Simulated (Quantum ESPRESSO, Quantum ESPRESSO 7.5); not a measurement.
**CsBr (caesium chloride type): gap and tunnelling decay against the lattice constant**

Aim: the equilibrium lattice constant of CsBr (caesium chloride type), and how gap and tunnelling decay along [001] change around it.

Calculated with Quantum ESPRESSO 7.5; plane-wave DFT, PBE, GBRV ultrasoft pseudopotentials.

The structure was built from a prototype and need not be the compound's stable phase.

## Step 1: Set-up

It takes space group Pm-3m (No. 221, cubic). The conventional cell has a = 4.056 Å, b = 4.056 Å, c = 4.056 Å, α = 90.00°, β = 90.00°, γ = 90.00°. Nearest to Cs lie 8 Br at 3.51 Å. Br has 8 Cs at 3.51 Å nearest. Farther neighbours and most contacts between anions are not listed.

As a file:

```cif
data_structure
_symmetry_space_group_name_H-M 'P 1'
_symmetry_Int_Tables_number 1
_cell_length_a 4.0560
_cell_length_b 4.0560
_cell_length_c 4.0560
_cell_angle_alpha 90.000
_cell_angle_beta 90.000
_cell_angle_gamma 90.000
_cell_volume 66.73
loop_
_atom_site_label
_atom_site_type_symbol
_atom_site_fract_x
_atom_site_fract_y
_atom_site_fract_z
_atom_site_occupancy
Cs1 Cs 0.00000 0.00000 0.00000 1
Br2 Br 0.50000 0.50000 0.50000 1
```

## Step 2: Ground state, a = 4.056 Å

pwcond needs a cell whose third axis lies along the current and stands perpendicular to the other two.

Input file a0.scf.in:

```
&control
  prefix = 'a0.scf'
  outdir = './out'
  pseudo_dir = './pseudo'
  calculation = 'scf'
  tprnfor = .true.
/
&system
  ibrav = 0
  nat = 2
  ntyp = 2
  ecutwfc = 40
  ecutrho = 200
  occupations = 'fixed'
  nbnd = 12
/
&electrons
  conv_thr = 1e-09
  mixing_beta = 0.6
  electron_maxstep = 120
/
ATOMIC_SPECIES
  Cs  132.9055  cs_pbe_v1.uspp.F.UPF
  Br  79.9040  br_pbe_v1.4.uspp.F.UPF
CELL_PARAMETERS angstrom
  4.05600000000000 0.00000000000000 0.00000000000000
  0.00000000000000 4.05600000000000 0.00000000000000
  0.00000000000000 0.00000000000000 4.05600000000000
ATOMIC_POSITIONS crystal
  Cs  0.000000000000 0.000000000000 0.000000000000
  Br  0.500000000000 0.500000000000 0.500000000000
K_POINTS automatic
  6 6 6 0 0 0
```

Launch:

```sh
> OMP_NUM_THREADS=1 mpirun -n 2 pw.x -nk 2 -in a0.scf.in > a0.scf.out
```

Output:

```text
Program PWSCF v.7.5 starts
[citation notice left out]

     Parallel version (MPI & OpenMP), running on       2 processor cores
     Number of MPI processes:                 2
     Threads/MPI process:                     1

     MPI processes distributed on     1 nodes
[...]
Current dimensions of program PWSCF are:
     Max number of different atomic species (ntypx) = 10
     Max number of k-points (npk) =  40000
     Max angular momentum in pseudopotentials (lmaxx) =  4
     Message from routine setup:
     using ibrav=0 with symmetry is DISCOURAGED, use correct ibrav instead

     K-points division:     npool     =       2
     Subspace diagonalization in iterative solution of the eigenvalue problem:
     a serial algorithm will be used

     G-vector sticks info
     --------------------
     sticks:   dense  smooth     PW     G-vecs:    dense   smooth      PW
     Sum         941     749    233                21559    15515    2601

     Using Slab Decomposition

     bravais-lattice index     =            0
     lattice parameter (alat)  =       7.6647  a.u.
     unit-cell volume          =     450.2881 (a.u.)^3
     number of atoms/cell      =            2
     number of atomic types    =            2
     number of electrons       =        16.00
     number of Kohn-Sham states=           12
     kinetic-energy cutoff     =      40.0000  Ry
     charge density cutoff     =     200.0000  Ry
     scf convergence threshold =      1.0E-09
     mixing beta               =       0.6000
     number of iterations used =            8  plain     mixing
     Exchange-correlation=  SLA  PW   PBX  PBC
                           (   1   4   3   4   0   0   0)

     celldm(1)=   7.664729  celldm(2)=   0.000000  celldm(3)=   0.000000
     celldm(4)=   0.000000  celldm(5)=   0.000000  celldm(6)=   0.000000

     crystal axes: (cart. coord. in units of alat)
               a(1) = (   1.000000   0.000000   0.000000 )
               a(2) = (   0.000000   1.000000   0.000000 )
               a(3) = (   0.000000   0.000000   1.000000 )

     reciprocal axes: (cart. coord. in units 2 pi/alat)
               b(1) = (  1.000000  0.000000  0.000000 )
               b(2) = (  0.000000  1.000000  0.000000 )
               b(3) = (  0.000000  0.000000  1.000000 )

     PseudoPot. # 1 for Cs read from file:
     ./pseudo/cs_pbe_v1.uspp.F.UPF
     Pseudo is Ultrasoft + core correction, Zval =  9.0
     Generated by new atomic code, or converted to UPF format
     Using radial grid of  905 points,  6 beta functions with:
                l(1) =   0
                l(2) =   0
                l(3) =   1
                l(4) =   1
                l(5) =   2
                l(6) =   2
     Q(r) pseudized with  6 coefficients,  rinner =    1.500   1.500   1.500
                                                       1.500   1.500

     PseudoPot. # 2 for Br read from file:
     ./pseudo/br_pbe_v1.4.uspp.F.UPF
     Pseudo is Ultrasoft + core correction, Zval =  7.0
     Generated by new atomic code, or converted to UPF format
     Using radial grid of  879 points,  6 beta functions with:
                l(1) =   0
                l(2) =   0
                l(3) =   1
                l(4) =   1
                l(5) =   2
                l(6) =   2
     Q(r) pseudized with  8 coefficients,  rinner =    1.100   1.100   1.100
                                                       1.100   1.100

     atomic species   valence    mass     pseudopotential
     Cs                9.00   132.90550     Cs( 1.00)
     Br                7.00    79.90400     Br( 1.00)

     48 Sym. Ops., with inversion, found

   Cartesian axes

     site n.     atom                  positions (alat units)
         1        Cs     tau(   1) = (   0.0000000   0.0000000   0.0000000  )
         2        Br     tau(   2) = (   0.5000000   0.5000000   0.5000000  )

     number of k points=    20
                       cart. coord. in units 2pi/alat
        k(    1) = (   0.0000000   0.0000000   0.0000000), wk =   0.0092593
        k(    2) = (   0.0000000   0.0000000   0.1666667), wk =   0.0555556
        k(    3) = (   0.0000000   0.0000000   0.3333333), wk =   0.0555556
        k(    4) = (   0.0000000   0.0000000  -0.5000000), wk =   0.0277778
        k(    5) = (   0.0000000   0.1666667   0.1666667), wk =   0.1111111
        k(    6) = (   0.0000000   0.1666667   0.3333333), wk =   0.2222222
        k(    7) = (   0.0000000   0.1666667  -0.5000000), wk =   0.1111111
        k(    8) = (   0.0000000   0.3333333   0.3333333), wk =   0.1111111
        k(    9) = (   0.0000000   0.3333333  -0.5000000), wk =   0.1111111
        k(   10) = (   0.0000000  -0.5000000  -0.5000000), wk =   0.0277778
[...]
k(   20) = (  -0.5000000  -0.5000000  -0.5000000), wk =   0.0092593

     Dense  grid:    21559 G-vectors     FFT dimensions: (  36,  36,  36)

     Smooth grid:    15515 G-vectors     FFT dimensions: (  32,  32,  32)

     Estimated max dynamical RAM per process >      50.91 MB

     Estimated total dynamical RAM >      96.55 MB

     Initial potential from superposition of free atoms

     starting charge      15.9606, renormalised to      16.0000
     Starting wfcs are   17 randomized atomic wfcs

     total cpu time spent up to now is        1.4 secs

     per-process dynamical memory:    47.7 Mb

     Self-consistent Calculation

     iteration #  1     ecut=    40.00 Ry     beta= 0.60
     Davidson diagonalization with overlap
     ethr =  1.00E-02,  avg # of iterations =  4.3

     Threshold (ethr) on eigenvalues was too large:
     Diagonalizing with lowered threshold

     Davidson diagonalization with overlap
     ethr =  2.91E-04,  avg # of iterations =  2.2

     total cpu time spent up to now is        2.0 secs

     total energy              =    -110.14226689 Ry
     estimated scf accuracy    <       0.04480643 Ry

     iteration #  2     ecut=    40.00 Ry     beta= 0.60
[...]
total energy              =    -110.15521032 Ry
     estimated scf accuracy    <       0.00438180 Ry

     iteration #  3     ecut=    40.00 Ry     beta= 0.60
[...]
total energy              =    -110.15596223 Ry
     estimated scf accuracy    <       0.00030003 Ry

     iteration #  4     ecut=    40.00 Ry     beta= 0.60
[...]
total energy              =    -110.15599641 Ry
     estimated scf accuracy    <       0.00001126 Ry

     iteration #  5     ecut=    40.00 Ry     beta= 0.60
[...]
total energy              =    -110.15600080 Ry
     estimated scf accuracy    <       0.00000024 Ry

     iteration #  6     ecut=    40.00 Ry     beta= 0.60
[...]
total energy              =    -110.15600127 Ry
     estimated scf accuracy    <          2.7E-09 Ry

     iteration #  7     ecut=    40.00 Ry     beta= 0.60
[...]
End of self-consistent calculation

          k = 0.0000 0.0000 0.0000 (  1935 PWs)   bands (ev):

   -14.9428  -7.9468  -1.4477  -1.4477  -1.4477   4.7103   4.7103   4.7103
     9.3452   9.3452   9.9400  14.3141

          k = 0.0000 0.0000 0.1667 (  1919 PWs)   bands (ev):

   -14.9153  -7.9675  -1.5895  -1.3994  -1.3994   4.1636   4.6153   4.6153
     9.5506  10.1158  10.7261  14.1343

          k = 0.0000 0.0000 0.3333 (  1924 PWs)   bands (ev):

   -14.8591  -8.0147  -1.8268  -1.2984  -1.2984   3.3144   4.4173   4.4173
    10.1131  11.8723  12.2966  13.6194

          k = 0.0000 0.0000-0.5000 (  1936 PWs)   bands (ev):

   -14.8303  -8.0414  -1.9249  -1.2455  -1.2455   2.9562   4.3144   4.3144
    10.5898  12.6962  12.8234  13.4686

          k = 0.0000 0.1667 0.1667 (  1919 PWs)   bands (ev):

   -14.8891  -7.9704  -1.7097  -1.4523  -1.3559   3.9260   4.4868   4.5618
    10.0048  10.5750  11.0932  13.4610

          k = 0.0000 0.1667 0.3333 (  1940 PWs)   bands (ev):

   -14.8358  -7.9814  -1.9426  -1.5321  -1.2653   3.4624   4.3176   4.4445
    10.5164  11.6174  12.1599  13.1634

[...]
highest occupied, lowest unoccupied level (ev):     4.7103    9.3452

!    total energy              =    -110.15600127 Ry
     estimated scf accuracy    <          1.4E-10 Ry

     The total energy is the sum of the following terms:
     one-electron contribution =       0.29267384 Ry
     hartree contribution      =       7.43330318 Ry
     xc contribution           =     -56.57614545 Ry
     ewald contribution        =     -61.30583284 Ry

     convergence has been achieved in   7 iterations

     Forces acting on atoms (cartesian axes, Ry/au):

     atom    1 type  1   force =     0.00000000    0.00000000    0.00000000
     atom    2 type  2   force =     0.00000000    0.00000000    0.00000000

     Total force =     0.000000     Total SCF correction =     0.000000

[...]
=------------------------------------------------------------------------------=
   JOB DONE.
=------------------------------------------------------------------------------=
```

It took 5.1 s on 2 MPI ranks of Intel Xeon Platinum 8259CL at 2.50GHz (Skylake/Cascade Lake), shared host; peak memory 0.2 GiB; 9.9 s of CPU time.

This step gave:

```
free energy                          : -1498.7487 eV
valence top, on the run's zero       : 4.710 eV
conduction bottom, on the run's zero : 9.345 eV
gap by band count                    : 4.635 eV
```

(Part 1 of 4 ends here.)

[Logs are printed without paths, hosts, clocks, repeated set-up lines and the standing remarks that a program may print on its own settings, such as how far it seeks lower states.]

[Hosts, paths, dates, database ids (printed as entryN), source tags and the programs' standing remarks are cut or masked in the printed files.]

[Maps of the electrostatic potential energy from the unnamed code leave out the sawtooth potential of an applied field or a dipole correction, so their vacuum need not be flat; planar profiles and work functions include it.]
